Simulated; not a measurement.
# Electron–phonon renormalisation of the gap of LuAs (invented, zincblende type)

Wanted: the zero-point renormalisation and temperature dependence of the gap of LuAs (invented, zincblende type). The cell was relaxed beforehand at this level; its volume lies 34.6 % under that of the starting entry.

Method: DFT LDA, scalar-relativistic, plane waves, PAW.

## (1) The starting structure

The structure is cubic, space group F-43m (No. 216). Conventional cell: a = 6.196 Å, b = 6.196 Å, c = 6.196 Å, α = 90.00°, β = 90.00°, γ = 90.00°. Nearest to Lu lie 4 As at 2.68 Å. As has 4 Lu at 2.68 Å nearest. Farther neighbours are not listed.

## (2) Tight relaxation

The runs that follow take small differences, which need a base closer to rest than an ordinary relaxation gives.

File input.yaml:

```yaml
crystal:
  lattice:
    - [0.0, 3.0979262006, 3.0979262006]
    - [3.0979262006, 0.0, 3.0979262006]
    - [3.0979262006, 3.0979262006, 0.0]
  atoms:
    - { symbol: Lu, position: [0.0, 0.0, 0.0] }
    - { symbol: As, position: [0.75, 0.75, 0.75] }
kpoints:
  mp_grid: { grid: [8, 8, 8] }
hamiltonian:
  xc: lda
scf:
  occupations: { method: fixed }
output:
  forces: true
  stress: true
  eigenvalues: true
relax:
  adjacent_minimum: "off"
  f_tol: 0.001
  max_steps: 60
  cell: { stress_tol: 0.01 }
```

On the command line:

```bash
> dft run input.yaml --threads 16 --pin off --max-ram 61440MiB --backend cuda --events-out ev --progress --plain --runs-dir out --max-vram 78GiB
```

Numbers of over 12 decimals in the logs are rounded to 6 here.

The program printed:

```text
Engine: dft, aarch64-unknown-linux-gnu
Pseudopotentials: kind: paw
Pseudopotential: Lu, paw, valence charge 25, recommended cutoff 420 eV (normal), Lu.paw
Pseudopotential: As, paw, valence charge 15, recommended cutoff 420 eV (normal), As.paw
Functional definition: SPW92
  exchange = slater_x
  correlation = pw_c
[...]
Crystal: 2 atoms, lattice volume = 59.463 Å³
Basis set: ecut = 420 eV, 1211 PW (Γ)
Bands: 24, of which v1, the nominal top of the filled ones, is band 20 counted from 1 (19 counted from 0)
Symmetry: 24 space group operations
Space group: F-43m (ITA 216), of the structure as read, at distance tolerance 3.9e-5 Å
k-points: 29 of 512 (time reversal used)
Non-local potential: Lu, projectors of the file, l = 0: 3, l = 1: 2, l = 2: 2, l = 3: 3
Non-local potential: As, projectors of the file, l = 0: 2, l = 1: 2, l = 2: 3, l = 3: 1
PAW form: soft (Blöchl's): semilocal exchange-correlation on the pseudo side does not see the compensation charge
PAW frozen core: Lu, regenerated for the run's functional, and the local potential with it (the file was generated under x = pbe(κ = 0.804, μ = 0.219515), c = pbe(β = 0.066725))
PAW frozen core: As, regenerated for the run's functional, and the local potential with it (the file was generated under x = pbe(κ = 0.804, μ = 0.219515), c = pbe(β = 0.066725))
PAW one-centre angular grid: Lu, 590 points (default); XC on 64 Gauss nodes
PAW one-centre angular grid: As, 590 points (default); XC on 64 Gauss nodes
Initial density: superposition of atomic densities (neutral atoms: chi_scale 0, normalization atom), corrected by the library's trained network
Initial wavefunctions: pseudopotential atomic-orbital guess
[...]
Functional: x = slater, c = lda
SCF iter   1: F=—  HF=-19268.373619 eV  |F-HF|=—  |Δ(HF+E_count)|=         —  Δρ=3.94e-3  dr2=4.52e-3  ethr=1.77e-3  ⟨swp⟩=5.0  Hψ=2928  notcnv=0  defer=41
preconditioner: auto → none  [insulator: Δε(μ)=1.448 eV  Ē_g=12.425 eV  n_scr=14 (ndim 8)  ℏωp=25.5 eV  f_vac=0.143  ε∞_Penn≈5.2]
SCF iter   2: F=—  HF=-19268.371802 eV  |F-HF|=—  |Δ(HF+E_count)|=   1.82e-3  Δρ=1.98e-3  dr2=1.15e-3  ethr=1.13e-5  ⟨swp⟩=3.1  Hψ=1761  notcnv=0  defer=55
[...]
SCF iter   6: F=-19268.371737 eV  HF=-19268.371737 eV  |F-HF|=1.03e-8  |Δ(HF+E_count)|=   3.32e-7  Δρ=1.19e-5  dr2=4.27e-8  ethr=2.50e-10  ⟨swp⟩=9.1  Hψ=5536  notcnv=0
SCF 1 converged in 6 iterations: F = -19268.371737 eV  dr2 = 4.27e-8
  greatest PAW one-centre occupation: 0.999 electrons in one spin orbital (limit 2), on the As atom at site 1 (counted from 0), in its partial waves of l = 2
relax step   1: F+E_penalty+E_count = -19268.37173669 eV  Δ(F+E_penalty+E_count) = +0.000e0 eV  max|allowed force component| = 1.902e-16 eV/Å  Δτ_max = 0.0000 Å  P = -0.042 GPa  Ω = 59.463 Å³  (6 SCF iters, dr2 threshold 1.00e-7 eV, accepted)
[...]
Crystal: 2 atoms, lattice volume = 59.390 Å³
[...]
iter 1 solved again at ethr=1.14e-8 eV; its pass at ethr=3.10e-3 eV (dr2=4.55e-6 eV) is discarded
SCF iter   1: F=—  HF=-19268.371755 eV  |F-HF|=—  |Δ(HF+E_count)|=         —  Δρ=5.86e-5  dr2=3.58e-6  ethr=1.14e-8  ⟨swp⟩=3.1  Hψ=3593  notcnv=0
preconditioner: auto → none  [insulator: Δε(μ)=1.465 eV  Ē_g=12.419 eV  n_scr=14 (ndim 8)  ℏωp=25.5 eV  f_vac=0.142  ε∞_Penn≈5.2]
SCF iter   2: F=—  HF=-19268.371754 eV  |F-HF|=—  |Δ(HF+E_count)|=   1.19e-6  Δρ=2.79e-5  dr2=4.24e-7  ethr=8.96e-9  ⟨swp⟩=2.0  Hψ=1078  notcnv=0
[...]
SCF iter   5: F=-19268.371754 eV  HF=-19268.371754 eV  |F-HF|=3.46e-10  |Δ(HF+E_count)|=   2.80e-9  Δρ=1.12e-6  dr2=7.41e-10  ethr=1.10e-11  ⟨swp⟩=9.3  Hψ=5081  notcnv=0
SCF 2 converged in 5 iterations: F = -19268.371754 eV  dr2 = 7.41e-10
relax step   2: F+E_penalty+E_count = -19268.37175409 eV  Δ(F+E_penalty+E_count) = -1.741e-5 eV  max|allowed force component| = 1.356e-16 eV/Å  Δτ_max = 0.0000 Å  P = +0.030 GPa  Ω = 59.390 Å³  energy of the carried Pulay correction = +1.463e-5 eV  (5 SCF iters, dr2 threshold 4.41e-9 eV, accepted)
[...]
Crystal: 2 atoms, lattice volume = 59.420 Å³
[...]
iter 1 solved again at ethr=1.95e-9 eV; its pass at ethr=3.10e-3 eV (dr2=7.79e-7 eV) is discarded
[...]
SCF iter   4: F=-19268.371751 eV  HF=-19268.371751 eV  |F-HF|=1.52e-9  |Δ(HF+E_count)|=   8.70e-9  Δρ=2.13e-6  dr2=1.60e-9  ethr=5.71e-12  ⟨swp⟩=8.2  Hψ=5864  notcnv=0
SCF 3 converged in 4 iterations: F = -19268.371751 eV  dr2 = 1.60e-9
relax step   3: F+E_penalty+E_count = -19268.37175082 eV  Δ(F+E_penalty+E_count) = +3.273e-6 eV  max|allowed force component| = 2.001e-16 eV/Å  Δτ_max = 0.0000 Å  P = -0.000 GPa  Ω = 59.420 Å³  energy of the carried Pulay correction = +8.512e-6 eV  (4 SCF iters, dr2 threshold 2.28e-9 eV, accepted)
[...]
iter 1 solved again at ethr=1.63e-8 eV; its pass at ethr=3.10e-3 eV (dr2=6.51e-6 eV) is discarded
SCF iter   1: F=—  HF=-19268.371700 eV  |F-HF|=—  |Δ(HF+E_count)|=         —  Δρ=2.75e-6  dr2=1.93e-9  ethr=1.63e-8  ⟨swp⟩=4.9  Hψ=5844  notcnv=0  defer=53
SCF iter   2: F=—  HF=-19268.371733 eV  |F-HF|=—  |Δ(HF+E_count)|=   3.30e-5  Δρ=1.24e-6  dr2=7.34e-10  ethr=4.84e-12  ⟨swp⟩=4.0  Hψ=2287  notcnv=0  defer=53
SCF iter   3: F=—  HF=-19268.371733 eV  |F-HF|=—  |Δ(HF+E_count)|=  6.08e-10  Δρ=7.81e-7  dr2=1.33e-10  ethr=1.83e-12  ⟨swp⟩=3.0  Hψ=1473  notcnv=0  defer=53
SCF iter   4: F=—  HF=-19268.371733 eV  |F-HF|=—  |Δ(HF+E_count)|=  4.73e-11  Δρ=3.04e-7  dr2=4.60e-11  ethr=3.33e-13 (applied; sched 1.00e-12)  ⟨swp⟩=3.1  Hψ=1733  notcnv=0  defer=53
SCF iter   5: F=—  HF=-19268.371733 eV  |F-HF|=—  |Δ(HF+E_count)|=  2.18e-11  Δρ=9.60e-8  dr2=3.19e-12  ethr=1.15e-13 (applied; sched 1.00e-12)  ⟨swp⟩=2.0  Hψ=1250  notcnv=0  defer=53
SCF iter   6: F=-19268.371733 eV  HF=-19268.371733 eV  |F-HF|=3.64e-12  |Δ(HF+E_count)|=  7.28e-12  Δρ=1.70e-8  dr2=1.20e-13  ethr=1.00e-12  ⟨swp⟩=11.7  Hψ=5614  notcnv=0
SCF 4 converged in 6 iterations: F = -19268.371733 eV  dr2 = 1.20e-13
relax step   4: F+E_penalty+E_count = -19268.37173334 eV  Δ(F+E_penalty+E_count) = +1.748e-5 eV  max|allowed force component| = 1.816e-16 eV/Å  Δτ_max = 0.0000 Å  P = -0.000 GPa  Ω = 59.420 Å³  stress off target by 1.89e-4 GPa  SCF on the basis re-selected at this cell (its energy is not comparable with the rows above)  (6 SCF iters)
basis re-selected at this cell: Δ(F+E_penalty+E_count) = +1.748e-5 eV, ΔP = -0.000 GPa vs the last step (what re-selecting the basis moved, of the pressure what is left beyond the Pulay correction that the steps carried, after the strain that the cell walked since its last selection, with what the two solves' SCF thresholds leave and, on support functions, any second-order correction that the steps lacked; it is no m [...]
SCF converged after 6 iterations
Free energy (F): -19268.371733 eV
Harris-Foulkes:  -19268.371733 eV  (|F-HF|=3.64e-12)
Internal energy: -19268.371733 eV  (E = F + TS)
E sigma→0 (E₀):  -19268.371733 eV
Fermi energy:    8.196929 eV
--- Per-component energies (eV) ---
  E_band       = -351.237202
  E_kinetic    = 524.308589
  E_local      = -9578.621994  (includes V_loc(G=0)·N_el)
  E_nonlocal   = -76.867496
  E_hartree    = 4273.391308
  E_xc         = -295.775678
  E_vxc        = -338.018675  (∫ρ·V_xc dr)
  E_paw        = -8890.428797  (= ΣΔE_a)
  E_vpaw       = 571.179706  (= ΣTr[D̂ρ^β])
  E_aug_tail   = 0.000049  (compensation charges beyond the density's cutoff)
  E_ewald      = -5228.771580
  E_core_change = 4.393865  (= ΣΔE_core)
  E_smearing   = -0.000000  (= −TS)
  E_closure    = -0.000000  (closes the sum)
  Σ components = -19268.371733   (vs F -19268.371733, Δ=0.00e0)
--- Forces (eV/Å), atoms counted from 1 ---
  atom   1  Lu    -0.00000000     0.00000000     0.00000000
  atom   2  As    -0.00000000    -0.00000000    -0.00000000
  max |Σ_I F_I| component: 3.40e-16 eV/Å
--- Stress (GPa, compression-positive) ---
       -0.000189      -0.000000      -0.000000
       -0.000000      -0.000189      -0.000000
       -0.000000       0.000000      -0.000189
  P = ⅓ Tr σ = -0.0002 GPa (-0.002 kbar)
--- Band table (eV; the first three rows and the last of 29) ---
  k-point 0: bands = [... 16 lower, 4.2094, 7.4352, 7.4352, 7.4352, 10.7826, 11.8231, 11.8231, 15.8729]
  k-point 1: bands = [... 16 lower, 4.2118, 7.0366, 7.4934, 7.4934, 11.4564, 11.7148, 11.7148, 15.2374]
  k-point 2: bands = [... 16 lower, 4.2151, 6.4068, 7.6168, 7.6168, 11.6427, 11.6427, 12.5789, 13.8035]
  k-point 28: bands = [... 16 lower, 4.2156, 6.5288, 6.6988, 8.0766, 9.8634, 11.7449, 12.4815, 13.2534]
--- Relaxed structure (3 steps of the walk, 3 accepted, 1 SCFs on fresh bases) ---
  F+E_penalty+E_count = -19268.37173334 eV   max|allowed force component| = 1.816e-16 eV/Å   (the final SCF, on the basis selected at the relaxed cell)
  cell:  # Å, volume = 59.4202 Å³
    - [0, 3.097191, 3.097191]
    - [3.097191, 0, 3.097191]
    - [3.097191, 3.097191, 0]
  atoms:
    - { symbol: Lu, position: [0, 0, 0] }
    - { symbol: As, position: [0.750000, 0.750000, 0.750000] }
```

Run time: 3.6 s. Hardware: 1 × NVIDIA GB200 with 16 threads of Arm Neoverse V2, shared host; peak memory 1 GiB; 4.3 s of CPU time.

Little changed from the start: no atom moved by 0.005 Å and no cell edge by 0.1 %.

Numbers from this step:

| Item | Value |
| --- | --- |
| free energy | -19268.3717 eV |
| pressure | -1.89e-4 GPa |
| energy per atom | -9634.1859 eV |
| volume per atom | 29.71 Å³/atom |
| VBM k | 0, -0.5, -0.5 |
| CBM k | 0, -0.5, -0.5 |
| gap on the ground-state mesh | 1.466 eV |
| direct gap on the ground-state mesh | 1.466 eV |

## (3) Curvature at the band edges

The curvature is taken from levels at small steps around each extremum, in 13 directions and at two step lengths.

File input.yaml:

```yaml
crystal:
  lattice:
    - [0.0, 3.0971913971, 3.0971913971]
    - [3.0971913971, 0.0, 3.0971913971]
    - [3.0971913971, 3.0971913971, 0.0]
  atoms:
    - { symbol: Lu, position: [0.0, 0.0, 0.0] }
    - { symbol: As, position: [0.75, 0.75, 0.75] }
kpoints:
  mp_grid: { grid: [8, 8, 8] }
hamiltonian:
  xc: lda
scf:
  occupations: { method: gaussian, width: 0.01 }
  n_extra_bands: 8
output:
  eigenvalues: true
  eigenstates:
    kpoints:
      - [0.0, -0.5, -0.5]
      - [0.0, -0.496056533, -0.496056533]
      - [0.003943467, -0.5, -0.496056533]
      - [0.003943467, -0.496056533, -0.5]
      - [0.002788452, -0.497211548, -0.494423096]
      - [-0.002788452, -0.497211548, -0.5]
      - [0.002788452, -0.494423096, -0.497211548]
      - [-0.002788452, -0.5, -0.497211548]
      [... 98 more points cut here ...]
checkpoint:
  read: start.run
  write: ck
  compress: false
  write_wavefunctions: false
  write_every: 100000
```

The program printed:

```text
[...]
device memory: the entry about to start is reckoned to put 1.1 GiB on a device that reports 141.1 GiB free (of which the cap on the GPU budget leaves the run 78.0 GiB)
GPU FFT provider: cuFFT
GPU libraries: cuBLAS 13.8.1, cuFFT 12.4.0, cuSOLVER 12.3.2
GPU matrix products: emulated (plane waves: as basis.precision tells), large ones in fixed point in workspaces of 1.00 GiB
Crystal: 2 atoms, lattice volume = 59.420 Å³
Basis set: ecut = 420 eV, 1211 PW (Γ)
Bands: 28, of which v1, the nominal top of the filled ones, is band 20 counted from 1 (19 counted from 0)
Symmetry: 24 space group operations
[...]
k-points: 29 of 512 (time reversal used)
[...]
Stability of the state it starts from, as read at its close in the unpolarized treatment: not read negative (Ritz values of 1 − χ₀K, real part plus size of imaginary part, from 1.1 to 2.8, by its mixing steps under the symmetry group of the SCF that read it)
[...]
GPU buffer pool allocated for 27000 grid points (all kernels)
GPU transforms: local potential and band sums: pruned to the plane-wave sphere, on 30×30×30
[...]
SCF iter   1: F=—  HF=-19268.371687 eV  |F-HF|=—  |Δ(HF+E_count)|=         —  Δρ=4.25e-7  dr2=6.82e-11  ethr=1.44e-8  ⟨swp⟩=4.9  Hψ=7626  notcnv=0
eigensolver tolerance schedule: the retry pair's looser diagonalisation over-reported the residual by 84649.29 of it (diagonalisation noise at 0.65 of the residual, at the tolerance the schedule requests for it); recorded, not acted on — ethr = c·dr2/N_el stays at c = 1.0e-1
[...]
SCF iter   2: F=-19268.371733 eV  HF=-19268.371733 eV  |F-HF|=1.75e-10  |Δ(HF+E_count)|=   4.64e-5  Δρ=3.28e-7  dr2=8.23e-11  ethr=1.00e-12  ⟨swp⟩=7.8  Hψ=4773  notcnv=0
SCF 1 converged in 2 iterations: F = -19268.371733 eV  dr2 = 8.23e-11
[...]
NSCF: frozen V_eff on 106 k-points, pencils in batches of 32, up to order 128
SCF converged after 2 iterations
Free energy (F): -19268.371733 eV
[...]
Internal energy: -19268.371733 eV  (E = F + TS)
E sigma→0 (E₀):  -19268.371733 eV
Fermi energy:    8.930042 eV
[...]
--- Band table (eV; the first three rows and the last of 29) ---
  k-point 0: bands = [... 16 lower, 4.2094, 7.4352, 7.4352, 7.4352, 10.7826, 11.8231, 11.8231, 15.8729, ... 4 higher]
  k-point 1: bands = [... 16 lower, 4.2118, 7.0367, 7.4934, 7.4934, 11.4564, 11.7148, 11.7148, 15.2374, ... 4 higher]
  k-point 2: bands = [... 16 lower, 4.2151, 6.4068, 7.6168, 7.6168, 11.6427, 11.6427, 12.5789, 13.8035, ... 4 higher]
  k-point 28: bands = [... 16 lower, 4.2156, 6.5288, 6.6988, 8.0766, 9.8634, 11.7449, 12.4815, 13.2534, ... 4 higher]
```

Wall time 1.9 s (1 × NVIDIA GB200 with 16 threads); peak memory 1 GiB.

Numbers from this step:

- gap: 1.466 eV
- least direct gap at the extrema: 1.466 eV

Principal masses from central differences at 0.008 and 0.03 1/Å; none where several bands meet, where no mass tensor could be fitted or where the gap at the point is too small for a parabola. Band extrema:

```tsv
band	point	k1	k2	k3	valleys in the zone	degeneracy	E - E_VBM (eV)	direct gap there (eV)	m1 (m_e)	m2 (m_e)	m3 (m_e)	DOS mass of one valley (m_e)	conductivity mass (m_e)	non-parabolicity (1/eV)
conduction	(0,-0.5,-0.5)	0	-0.5	-0.5	3	1	1.466	1.466	1.65	1.84	1.84	1.77	1.77	-
valence	(0,-0.5,-0.5)	0	-0.5	-0.5	3	2	0	1.466	-	-	-	-	-	-
```

Cartesian directions of the cell. Directional masses, by row:

```tsv
band	point	branch from the edge	offset from the edge (eV)	m along 100 (m_e)	m along 010 (m_e)	m along 001 (m_e)	m along 110 (m_e)	m along 101 (m_e)	m along 011 (m_e)	m along 111 (m_e)
conduction	(0,-0.5,-0.5)	1	0	1.67	1.85	1.85	1.73	1.73	1.84	1.76
valence	(0,-0.5,-0.5)	1	0	1.4	2.94	2.94	1.9	1.9	3.52	2.34
valence	(0,-0.5,-0.5)	2	0	1.4	0.336	0.336	0.542	0.542	0.33	0.443
```

The refined gap is 1.466 eV, within a few meV of the value on the ground-state mesh. Spin–orbit coupling is left out, and with these heavy atoms it can move the edges and change the masses.

[end of part 1 of 3]

[Launcher and loader lines and one remark on files are left out of these logs.]

[Logs are printed without paths, hosts, clocks, repeated set-up lines and the standing remarks that a program may print on its own settings, such as how far it seeks lower states.]

[Hosts, paths, dates, database ids (printed as entryN), source tags and the programs' standing remarks are cut or masked in the printed files.]
